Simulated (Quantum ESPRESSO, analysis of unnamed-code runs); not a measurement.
**Si (Fd-3m):O_i (0), modes by finite differences (Quantum ESPRESSO)**

Aim: the highest vibrational modes at O_i in Si (Fd-3m), charge 0, from forces under small displacements. Model: a cell of 64 host atoms with 1 O put in.

Calculated with Quantum ESPRESSO 7.5; Quantum ESPRESSO plane-wave DFT, LDA, GBRV 1.5 LDA potentials; relaxation and finite-displacement force constants of a defect supercell.

### 1. The starting structure

The cell holds 65 atoms: 64 Si and 1 O. Cell: a = 10.801 Å, b = 10.801 Å, c = 10.801 Å, α = 90.0°, β = 90.0°, γ = 90.0°. It derives from Si. Nearest the centre at fractional (0.438, 0.438, 0.562): O65 at 0.43 Å, Si57 at 1.18 Å, Si16 at 1.18 Å, Si61 at 2.93 Å, Si12 at 2.94 Å, Si27 at 2.95 Å, Si42 at 2.95 Å, Si38 at 2.95 Å.

The host's cell was relaxed beforehand at this level; the supercell's shortest repeat is 10.8 Å, and it is sampled at the zone centre.

### 2. Relaxation

Harmonic modes want a structure without forces; the start is slightly displaced and has no symmetry.

Input file pw.in:

```
&CONTROL
  calculation = 'relax'
  prefix = 'pwscf'
  outdir = './tmp'
  pseudo_dir = './pseudo'
  tprnfor = .true.
  disk_io = 'low'
  nstep = 90
  forc_conv_thr = 0.00047
  etot_conv_thr = 0.0001
/
&SYSTEM
  ibrav = 0
  A = 10.80077752
  nat = 65
  ntyp = 2
  ecutwfc = 45
  ecutrho = 360
  nbnd = 139
  occupations = 'smearing'
  smearing = 'fd'
  degauss = 0.00073499
  nosym = .true.
/
&ELECTRONS
  conv_thr = 6d-08
  electron_maxstep = 100
  mixing_beta = 0.5
/
&IONS
  ion_dynamics = 'bfgs'
/
ATOMIC_SPECIES
Si    28.0850 si_lda_v1.uspp.F.UPF
O     15.9990 o_lda_v1.2.uspp.F.UPF
CELL_PARAMETERS alat
   0.9999999997    0.0000000000    0.0000000000
   0.0000000000    0.9999999997    0.0000000000
   0.0000000000    0.0000000000    0.9999999997
ATOMIC_POSITIONS alat
Si     0.0000017084    0.0004148945   -0.0003807196
Si    -0.0012368441    0.2493685582    0.2486228122
Si     0.2500835267    0.0018612761    0.2493164290
Si     0.2491382913    0.2506802871    0.0004956407
Si     0.1251463981    0.1237077763    0.1249593754
Si     0.1259656293    0.3731331696    0.3743644682
Si     0.3723596028    0.1232091043    0.3724422187
Si     0.3746735079    0.3732397843    0.1253767289
Si     0.0002176942   -0.0002596076    0.4965047519
Si    -0.0007481307    0.2499326423    0.7501573620
Si     0.2478749643   -0.0006634984    0.7486410433
Si     0.2488766957    0.2514733642    0.4988785046
Si     0.1249548342    0.1262282308    0.6241895020
Si     0.1248448695    0.3751534113    0.8750885792
Si     0.3732986559    0.1251057427    0.8768871186
Si     0.3728513425    0.3761935010    0.6251657574
Si    -0.0008908670    0.5027781562    0.0010586178
Si    -0.0016655591    0.7501034871    0.2508009000
Si     0.2497378214    0.5009484180    0.2499076214
Si     0.2509266659    0.7519978040   -0.0009383522
Si     0.1252821166    0.6243565634    0.1251767489
Si     0.1233512374    0.8741954721    0.3747275251
Si     0.3762481932    0.6265904714    0.3731618992
Si     0.3738964094    0.8758984120    0.1222329495
Si    -0.0006432452    0.4998648888    0.5017457283
Si     0.0009574365    0.7495455694    0.7494881257
Si     0.2496525313    0.5021158606    0.7494055635
Si     0.2495782520    0.7504896716    0.4998322752
Si     0.1247260138    0.6234527957    0.6249839989
Si     0.1243839593    0.8766195051    0.8759070018
Si     0.3749664695    0.6259282400    0.8745279927
Si     0.3764611813    0.8749925009    0.6258101947
Si     0.4982072216    0.0004814654   -0.0023445591
Si     0.4971733576    0.2495771458    0.2487501904
Si     0.7502278345    0.0031174931    0.2488449120
Si     0.7491334738    0.2502852626    0.0006846914
Si     0.6247550090    0.1247140062    0.1259755727
Si     0.6257220418    0.3735644424    0.3748900337
Si     0.8750490057    0.1235355434    0.3753608615
Si     0.8738084793    0.3763499953    0.1252676833
Si     0.5001240277   -0.0008208136    0.4998352758
Si     0.4972255520    0.2484287138    0.7505039077
Si     0.7470438695    0.0011757605    0.7475750404
Si     0.7510509498    0.2488257830    0.5010818540
Si     0.6251818634    0.1228656606    0.6267348037
Si     0.6270022267    0.3749086108    0.8746195879
Si     0.8747779783    0.1236457192    0.8765257048
Si     0.8742460374    0.3749289072    0.6238982786
Si     0.4991305165    0.4982255093    0.0017458039
Si     0.4997860047    0.7513414610    0.2500185050
Si     0.7490356199    0.4995463030    0.2492219573
Si     0.7500110533    0.7494788333   -0.0004165280
Si     0.6230854506    0.6238794611    0.1272971367
Si     0.6240677986    0.8735360860    0.3754684750
Si     0.8769544038    0.6229806670    0.3747104071
Si     0.8741222122    0.8725543154    0.1260206580
Si     0.4999674412    0.5000992175    0.4989551980
Si     0.5006315990    0.7492510296    0.7498015374
Si     0.7484608595    0.4983110898    0.7518547716
Si     0.7492957384    0.7504050822    0.4999530721
Si     0.6243873422    0.6242945492    0.6258750515
Si     0.6245807694    0.8747896765    0.8750308608
Si     0.8766339214    0.6259450859    0.8755313507
Si     0.8742173180    0.8730807369    0.6263186964
O      0.4664521909    0.4096945856    0.5632525621
K_POINTS gamma
```

Run with:

```sh
OMP_NUM_THREADS=1 mpirun -n 4 pw.x -in pw.in > pw.out
```

What it wrote:

```text
[shortened: banners, details of potentials and solvers, and blank lines are left out]
     gamma-point specific algorithms are used
     bravais-lattice index     =            0
     lattice parameter (alat)  =      20.4105  a.u.
     unit-cell volume          =    8502.7941 (a.u.)^3
     number of atoms/cell      =           65
     number of atomic types    =            2
     number of electrons       =       262.00
     number of Kohn-Sham states=          139
     kinetic-energy cutoff     =      45.0000  Ry
     charge density cutoff     =     360.0000  Ry
     scf convergence threshold =      6.0E-08
     mixing beta               =       0.5000
     number of iterations used =            8  plain     mixing
     energy convergence thresh.=      1.0E-04
     force convergence thresh. =      4.7E-04
     Exchange-correlation= SLA  PZ   NOGX NOGC
                           (   1   1   0   0   0   0   0)
     nstep                     =           90
     crystal axes: (cart. coord. in units of alat)
               a(1) = (   1.000000   0.000000   0.000000 )
               a(2) = (   0.000000   1.000000   0.000000 )
               a(3) = (   0.000000   0.000000   1.000000 )
     PseudoPot. # 1 for Si read from file:
     si_lda_v1.uspp.F.UPF
     Pseudo is Ultrasoft + core correction, Zval =  4.0
[...]
PseudoPot. # 2 for O  read from file:
     o_lda_v1.2.uspp.F.UPF
     Pseudo is Ultrasoft + core correction, Zval =  6.0
[...]
atomic species   valence    mass     pseudopotential
     Si                4.00    28.08500     Si( 1.00)
     O                 6.00    15.99900     O ( 1.00)
     No symmetry found
     site n.     atom                  positions (alat units)
         1        Si     tau(   1) = (   0.0000017   0.0004149  -0.0003807  )
         2        Si     tau(   2) = (  -0.0012368   0.2493686   0.2486228  )
         3        Si     tau(   3) = (   0.2500835   0.0018613   0.2493164  )
         4        Si     tau(   4) = (   0.2491383   0.2506803   0.0004956  )
[...]
number of k points=     1  Fermi-Dirac smearing, width (Ry)=  0.0007
                       cart. coord. in units 2pi/alat
        k(    1) = (   0.0000000   0.0000000   0.0000000), wk =   2.0000000
     Dense  grid:   490422 G-vectors     FFT dimensions: ( 125, 125, 125)
     Smooth grid:   173486 G-vectors     FFT dimensions: (  90,  90,  90)
     starting charge     261.9614, renormalised to     262.0000
     Self-consistent Calculation
     iteration #  1     ecut=    45.00 Ry     beta= 0.50
     total energy              =    -647.10866084 Ry
     estimated scf accuracy    <       2.99752341 Ry
     iteration #  2     ecut=    45.00 Ry     beta= 0.50
     total energy              =    -647.31043827 Ry
     estimated scf accuracy    <       0.52521994 Ry
     iteration #  3     ecut=    45.00 Ry     beta= 0.50
     total energy              =    -647.33965364 Ry
     estimated scf accuracy    <       0.16556408 Ry
[...]
[... 178 further cycles ...]
[...]
estimated scf accuracy    <       0.00000027 Ry
     iteration #  4     ecut=    45.00 Ry     beta= 0.50
     total energy              =    -648.19354868 Ry
     estimated scf accuracy    <       0.00000006 Ry
     iteration #  5     ecut=    45.00 Ry     beta= 0.50
     total energy              =    -648.19354868 Ry
     estimated scf accuracy    <          2.4E-09 Ry
     iteration #  6     ecut=    45.00 Ry     beta= 0.50
     End of self-consistent calculation
          k = 0.0000 0.0000 0.0000 ( 21694 PWs)   bands (ev):
   -14.1357  -5.7958  -5.0349  -4.7495  -4.7492  -4.7225  -4.7217  -4.5298
    -4.3591  -3.7878  -3.7878  -3.7697  -3.7693  -3.7620  -3.7538  -3.7535
    -3.7296  -3.7232  -3.7215  -3.5420  -3.5051  -3.4436  -3.4426  -2.9600
    -2.8577  -1.6364  -1.6346  -1.6243  -1.6191  -1.5873  -1.5405  -1.4908
[...]
the Fermi energy is     6.4796 ev
!    total energy              =    -648.19354869 Ry
     estimated scf accuracy    <          4.2E-10 Ry
     smearing contrib. (-TS)   =      -0.00000000 Ry
     internal energy E=F+TS    =    -648.19354869 Ry
     The total energy is F=E-TS. E is the sum of the following terms:
     one-electron contribution =     134.95814391 Ry
     hartree contribution      =      55.48089702 Ry
     xc contribution           =    -284.45135629 Ry
     ewald contribution        =    -554.18123333 Ry
     convergence has been achieved in   6 iterations
     Forces acting on atoms (cartesian axes, Ry/au):
     atom    1 type  1   force =    -0.00013513   -0.00005657    0.00006863
     atom    2 type  1   force =     0.00004173   -0.00017027    0.00002267
     atom    3 type  1   force =     0.00004854    0.00005088   -0.00005651
     atom    4 type  1   force =     0.00002158   -0.00000901   -0.00003962
[...]
Total force =     0.001850     Total SCF correction =     0.000038
     Energy error            =      6.1E-06 Ry
     Gradient error          =      6.1E-04 Ry/Bohr
     number of scf cycles    =  23
     number of bfgs steps    =  22
     energy             old  =    -648.1935425610 Ry
     energy             new  =    -648.1935486856 Ry
     CASE: energy            _new < energy            _old
     new trust radius        =       0.0017247936 bohr
     new conv_thr            =       0.0000000006 Ry
ATOMIC_POSITIONS (alat)
Si              -0.0007339949       -0.0002260722        0.0001163985
Si              -0.0020997454        0.2492824238        0.2518693713
Si               0.2523198983        0.0019902337        0.2502569233
Si               0.2478083426        0.2487525082        0.0025107018
[...]
Self-consistent Calculation
     iteration #  1     ecut=    45.00 Ry     beta= 0.50
     total energy              =    -648.19355367 Ry
     estimated scf accuracy    <       0.00000132 Ry
     iteration #  2     ecut=    45.00 Ry     beta= 0.50
     total energy              =    -648.19355365 Ry
     estimated scf accuracy    <       0.00000038 Ry
     iteration #  3     ecut=    45.00 Ry     beta= 0.50
     total energy              =    -648.19355361 Ry
     estimated scf accuracy    <       0.00000031 Ry
     iteration #  4     ecut=    45.00 Ry     beta= 0.50
     total energy              =    -648.19355366 Ry
     estimated scf accuracy    <       0.00000003 Ry
     iteration #  5     ecut=    45.00 Ry     beta= 0.50
     total energy              =    -648.19355366 Ry
     estimated scf accuracy    <          3.2E-09 Ry
     iteration #  6     ecut=    45.00 Ry     beta= 0.50
     End of self-consistent calculation
          k = 0.0000 0.0000 0.0000 ( 21694 PWs)   bands (ev):
   -14.1335  -5.7959  -5.0344  -4.7493  -4.7490  -4.7224  -4.7217  -4.5305
    -4.3589  -3.7877  -3.7877  -3.7695  -3.7690  -3.7620  -3.7537  -3.7535
    -3.7294  -3.7231  -3.7215  -3.5427  -3.5054  -3.4436  -3.4426  -2.9598
    -2.8570  -1.6364  -1.6345  -1.6243  -1.6191  -1.5878  -1.5409  -1.4908
[...]
the Fermi energy is     6.4797 ev
!    total energy              =    -648.19355366 Ry
     estimated scf accuracy    <          2.5E-10 Ry
     smearing contrib. (-TS)   =      -0.00000000 Ry
     internal energy E=F+TS    =    -648.19355366 Ry
     The total energy is F=E-TS. E is the sum of the following terms:
     one-electron contribution =     134.96756123 Ry
     hartree contribution      =      55.47646245 Ry
     xc contribution           =    -284.45109630 Ry
     ewald contribution        =    -554.18648104 Ry
     convergence has been achieved in   6 iterations
     Forces acting on atoms (cartesian axes, Ry/au):
     atom    1 type  1   force =    -0.00003229   -0.00008549    0.00012748
     atom    2 type  1   force =     0.00000316   -0.00014175    0.00003874
     atom    3 type  1   force =    -0.00000245   -0.00001669   -0.00011701
     atom    4 type  1   force =     0.00003673    0.00004180    0.00001638
[...]
Total force =     0.001564     Total SCF correction =     0.000024
     Energy error            =      5.0E-06 Ry
     Gradient error          =      3.3E-04 Ry/Bohr
     bfgs converged in  24 scf cycles and  23 bfgs steps
     (criteria: energy <  1.0E-04 Ry, force <  4.7E-04 Ry/Bohr)
     End of BFGS Geometry Optimization
     Final energy             =    -648.1935536621 Ry
Begin final coordinates
ATOMIC_POSITIONS (alat)
Si              -0.0007339949       -0.0002260722        0.0001163985
Si              -0.0020997454        0.2492824238        0.2518693713
Si               0.2523198983        0.0019902337        0.2502569233
Si               0.2478083426        0.2487525082        0.0025107018
[...]
End final coordinates
   JOB DONE.
```

Run time: 20 min. Hardware: 4 MPI ranks of Arm Neoverse V1, shared host; peak memory 3.5 GiB.

The steps of the relaxation (22 of 24):

| step | energy less that of the first step (eV) |
| --- | --- |
| 0 | 0.0000 |
| 1 | -9.8828 |
| 2 | -10.3646 |
| 3 | -10.7659 |
| 4 | -10.8435 |
| 5 | -10.9005 |
| 7 | -11.0034 |
| 8 | -11.0226 |
| 9 | -11.0449 |
| 10 | -11.0611 |
| 11 | -11.0649 |
| 12 | -11.0688 |
| 13 | -11.0728 |
| 14 | -11.0750 |
| 15 | -11.0770 |
| 16 | -11.0783 |
| 18 | -11.0801 |
| 19 | -11.0805 |
| 20 | -11.0807 |
| 21 | -11.0808 |
| 22 | -11.0809 |
| 23 | -11.0810 |

The atoms that moved most (Å):

| atom | dx | dy | dz | length |
| --- | --- | --- | --- | --- |
| Si16 | -0.190 | -0.278 | 0.232 | 0.409 |
| Si57 | 0.263 | 0.206 | -0.224 | 0.402 |
| Si38 | 0.126 | 0.076 | -0.149 | 0.209 |
| Si42 | -0.040 | -0.124 | 0.143 | 0.194 |
| Si51 | 0.120 | 0.053 | -0.109 | 0.170 |
| Si15 | -0.035 | -0.120 | 0.097 | 0.158 |
| Si61 | 0.081 | 0.111 | -0.036 | 0.142 |
| Si12 | -0.092 | -0.092 | 0.033 | 0.134 |

First to last step the energy falls by 11.081 eV; the largest move, 0.41 Å, is that of Si16 and 1 other atom alike.

### 3. Displaced atoms

Forces at +u and −u give one row of force constants by a central difference; the threshold is tighter, since small differences of forces are read.

5 atoms, the light atom and those nearest to it (Si16, Si38, Si42, Si57 and O65) are moved by ±0.015 Å along x, y and z, one at a time: 30 runs. The first:

Input file pw.in:

```
&CONTROL
  calculation = 'scf'
  prefix = 'pwscf'
  outdir = './tmp'
  pseudo_dir = './pseudo'
  tprnfor = .true.
  disk_io = 'low'
/
&SYSTEM
  ibrav = 0
  A = 10.80077752
  nat = 65
  ntyp = 2
  ecutwfc = 45
  ecutrho = 360
  nbnd = 139
  occupations = 'smearing'
  smearing = 'fd'
  degauss = 0.00073499
  nosym = .true.
/
&ELECTRONS
  conv_thr = 1d-09
  electron_maxstep = 100
  mixing_beta = 0.5
  startingpot = 'file'
  startingwfc = 'file'
/
ATOMIC_SPECIES
Si    28.0850 si_lda_v1.uspp.F.UPF
O     15.9990 o_lda_v1.2.uspp.F.UPF
CELL_PARAMETERS alat
   0.9999999997    0.0000000000    0.0000000000
   0.0000000000    0.9999999997    0.0000000000
   0.0000000000    0.0000000000    0.9999999997
ATOMIC_POSITIONS alat
Si    -0.0007339949   -0.0002260722    0.0001163985
Si    -0.0020997454    0.2492824238    0.2518693713
[... 13 atom lines left out ...]
Si     0.3566374782    0.3504662393    0.6466795270
[... 6 atom lines left out ...]
Si     0.3732582048    0.6277960005    0.3725641662
[... 3 atom lines left out ...]
Si     0.2463217852    0.5011067312    0.7524684479
[... 29 atom lines left out ...]
Si     0.5242730638    0.5191791742    0.4782441341
[... 3 atom lines left out ...]
Si     0.6318886548    0.6345263899    0.6225316419
[... 3 atom lines left out ...]
O      0.4670062733    0.4085810725    0.5635217537
K_POINTS gamma
```

What it wrote:

```text
[shortened: banners, details of potentials and solvers, and blank lines are left out]
[banner, memory and clock lines left out]
     gamma-point specific algorithms are used
     bravais-lattice index     =            0
     lattice parameter (alat)  =      20.4105  a.u.
     unit-cell volume          =    8502.7941 (a.u.)^3
     number of atoms/cell      =           65
     number of atomic types    =            2
     number of electrons       =       262.00
     number of Kohn-Sham states=          139
     kinetic-energy cutoff     =      45.0000  Ry
     charge density cutoff     =     360.0000  Ry
     scf convergence threshold =      1.0E-09
     mixing beta               =       0.5000
     number of iterations used =            8  plain     mixing
     Exchange-correlation= SLA  PZ   NOGX NOGC
                           (   1   1   0   0   0   0   0)
     crystal axes: (cart. coord. in units of alat)
               a(1) = (   1.000000   0.000000   0.000000 )
[...]
The initial density is read from file :
     ./tmp/pwscf.save/charge-density
     Self-consistent Calculation
     iteration #  1     ecut=    45.00 Ry     beta= 0.50
     total energy              =    -648.19207853 Ry
     estimated scf accuracy    <       0.00335900 Ry
     iteration #  2     ecut=    45.00 Ry     beta= 0.50
[...]
total energy              =    -648.19333961 Ry
     estimated scf accuracy    <          1.9E-09 Ry
     iteration # 11     ecut=    45.00 Ry     beta= 0.50
[...]
k = 0.0000 0.0000 0.0000 ( 21694 PWs)   bands (ev):
   -14.1982  -5.7953  -5.0459  -4.7489  -4.7486  -4.7222  -4.7208  -4.5299
[...]
the Fermi energy is     6.4803 ev
!    total energy              =    -648.19333961 Ry
     estimated scf accuracy    <          4.9E-10 Ry
[...]
convergence has been achieved in  11 iterations
     Forces acting on atoms (cartesian axes, Ry/au):
     atom    1 type  1   force =    -0.00007128   -0.00006544    0.00009640
[...]
Total force =     0.020037     Total SCF correction =     0.000045
```

The job ended after 59 s (4 MPI ranks; peak memory 2.7 GiB).

Force on O65 when it is itself moved (eV/Å):

| move | Fx | Fy | Fz |
| --- | --- | --- | --- |
| −x | 0.3116 | 0.2449 | -0.2653 |
| +x | -0.2990 | -0.2440 | 0.2587 |
| −y | 0.2416 | 0.2935 | -0.2559 |
| +y | -0.2472 | -0.3109 | 0.2704 |
| −z | -0.2600 | -0.2680 | 0.2749 |
| +z | 0.2639 | 0.2582 | -0.2705 |

The 30 runs took 30 min together.

### 4. The modes

The force constants among the moved atoms are symmetrised, corrected on the diagonal by the sum over all atoms, weighted by the masses and diagonalised.

Frequencies (cm⁻¹): 119, 180, 186, 245, 257, 346, 349, 388, 391, 392, 395, 480, 480, 602, 1067.

The highest, neighbours within 1.3 cm⁻¹ together:

| mode (cm⁻¹) | modes | mostly on | share |
| --- | --- | --- | --- |
| 1067 | 1 | O65 | 0.79 |
| 602 | 1 | 2 Si atoms | 0.90 |
| 480 | 2 | 4 Si atoms | 1.00 |
| 395 | 1 | 4 Si atoms | 1.00 |
| 391 | 2 | 4 Si atoms | 0.99 |
| 388 | 1 | 4 Si atoms | 0.99 |
| 349 | 1 | 4 Si atoms | 1.00 |
| 346 | 1 | 4 Si atoms | 1.00 |

With one mass changed (modes that lie mostly on that atom and can be followed):

| atom | new mass (u) | mode (cm⁻¹) | with the new mass (cm⁻¹) | old over new |
| --- | --- | --- | --- | --- |
| O65 | 17.999 | 1067 | 1019 | 1.047 |
| O65 | 17.999 | 180 | 172 | 1.050 |
| O65 | 17.999 | 119 | 112 | 1.060 |

### 5. Results

```json
{
  "atoms displaced": "5",
  "highest modes": "1067, 602, 480 (2 modes), 395 cm⁻¹",
  "highest mode lies on": "O65, share 0.79"
}
```

In words: The highest mode lies at 1067 cm⁻¹, with a share of 0.79 on O65. In the relaxed cell the nearest neighbours of O65 are Si16 at 1.63 Å, Si57 at 1.63 Å and Si42 at 2.86 Å. A mass of 18.00 u on O65 moves the 1067 cm⁻¹ mode to 1019 cm⁻¹, a ratio of 1.047 against 1.061 for the atom alone on a fixed wall. The host's spectrum isn't part of this session; modes inside it are discrete here only because the other atoms are held. The runs told in this session's steps took 49 min of wall time together, on 4 MPI ranks. Limits: harmonic modes at zero temperature, one cell at the zone centre, and LDA's own bond lengths, which move frequencies by a few per cent; hydrogen in a bridge or a short hydrogen bond is strongly anharmonic, and modes on the outer displaced atoms depend on the cut.

[Logs are printed without paths, hosts, clocks, repeated set-up lines and the standing remarks that a program may print on its own settings, such as how far it seeks lower states.]

[Hosts, paths, dates, database ids (printed as entryN), source tags and the programs' standing remarks are cut or masked in the printed files.]
